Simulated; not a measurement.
## Finding the fault: glassy Ba4.1Hf30.6O65.3 (121 atoms)

Program: an electronic-structure code. The cell: 5 Ba, 37 Hf and 79 O.

The input, input.yaml:

```yaml
crystal:
  lattice:
    - [11.84387, 0.0, 0.0]
    - [0.0, 11.84387, 0.0]
    - [0.0, 0.0, 11.84387]
  atoms:
    - { symbol: Ba, position: [0.85, 0.82379, 0.66328] }
    - { symbol: Ba, position: [0.1396, 0.11506, 0.2547] }
    - { symbol: Ba, position: [0.17667, 0.49328, 0.90998] }
    - { symbol: Ba, position: [0.98661, 0.83064, 0.0707] }
    - { symbol: Ba, position: [0.29773, 0.07016, 0.62916] }
    - { symbol: Hf, position: [0.5816, 0.62602, 0.71347] }
    - { symbol: Hf, position: [0.58987, 0.88433, 0.49111] }
    - { symbol: Hf, position: [0.58168, 0.29778, 0.18738] }
    - { symbol: Hf, position: [0.13544, 0.83088, 0.7867] }
    - { symbol: Hf, position: [0.78082, 0.32914, 0.92716] }
    - { symbol: Hf, position: [0.3117, 0.34652, 0.14643] }
    - { symbol: Hf, position: [0.36565, 0.28867, 0.40798] }
    - { symbol: Hf, position: [0.51295, 0.48762, 0.00178] }
    - { symbol: Hf, position: [0.47963, 0.0109, 0.03522] }
    - { symbol: Hf, position: [0.66908, 0.78989, 0.92892] }
    - { symbol: Hf, position: [0.31833, 0.45957, 0.59974] }
    - { symbol: Hf, position: [0.06321, 0.57212, 0.18284] }
    - { symbol: Hf, position: [0.09283, 0.3846, 0.39725] }
    [... 97 atom lines left out ...]
    - { symbol: O, position: [0.23661, 0.50271, 0.15905] }
    - { symbol: O, position: [0.62433, 0.96555, 0.63536] }
    - { symbol: O, position: [0.21411, 0.60072, 0.59471] }
    - { symbol: O, position: [0.98803, 0.70527, 0.49589] }
    - { symbol: O, position: [0.98353, 0.88669, 0.83896] }
    - { symbol: O, position: [0.90264, 0.11174, 0.2476] }
kpoints:
  mp_grid: { grid: [1, 1, 1] }
hamiltonian:
  xc: pbe
scf:
  occupations: { method: fixed }
  eigensolver: { kind: { support_functions: { accuracy: low, radius: "4 eV" } } }
  max_iter: 60
output:
  forces: true
```

On the command line:

```console
> dft run input.yaml --threads 6 --pin off --max-ram 102400MiB --backend cuda --events-out ev --progress --plain --runs-dir out
```

The program printed:

```text
Error: YAML parse error: error: line 134 column 70: expected [length], got [energy] (`eV`)
   --> <input>:134:66
    |
132 | …
133 | …upations: { method: fixed }
134 | …ensolver: { kind: { support_functions: { accuracy: low, radius: "4 eV" } } }
    |                                                                  ^ expected [length], got [energy] (`eV`)
135 | …_iter: 60
136 | …t:
    |
```

Run time: 0.04 s. Hardware: 6 threads of AMD EPYC 7R13 (Zen 3), shared host; peak memory 0.027 GiB.

Q: Name the fault and the fix.

A radius in the wrong unit: support_functions.accuracy = "low" and support_functions.radius = "4 eV".

The fix is to give the radius as a length.

The program refused it before any cycle.

[Logs are printed without paths, hosts, clocks, repeated set-up lines and the standing remarks that a program may print on its own settings, such as how far it seeks lower states.]

[Hosts, paths, dates, database ids (printed as entryN), source tags and the programs' standing remarks are cut or masked in the printed files.]
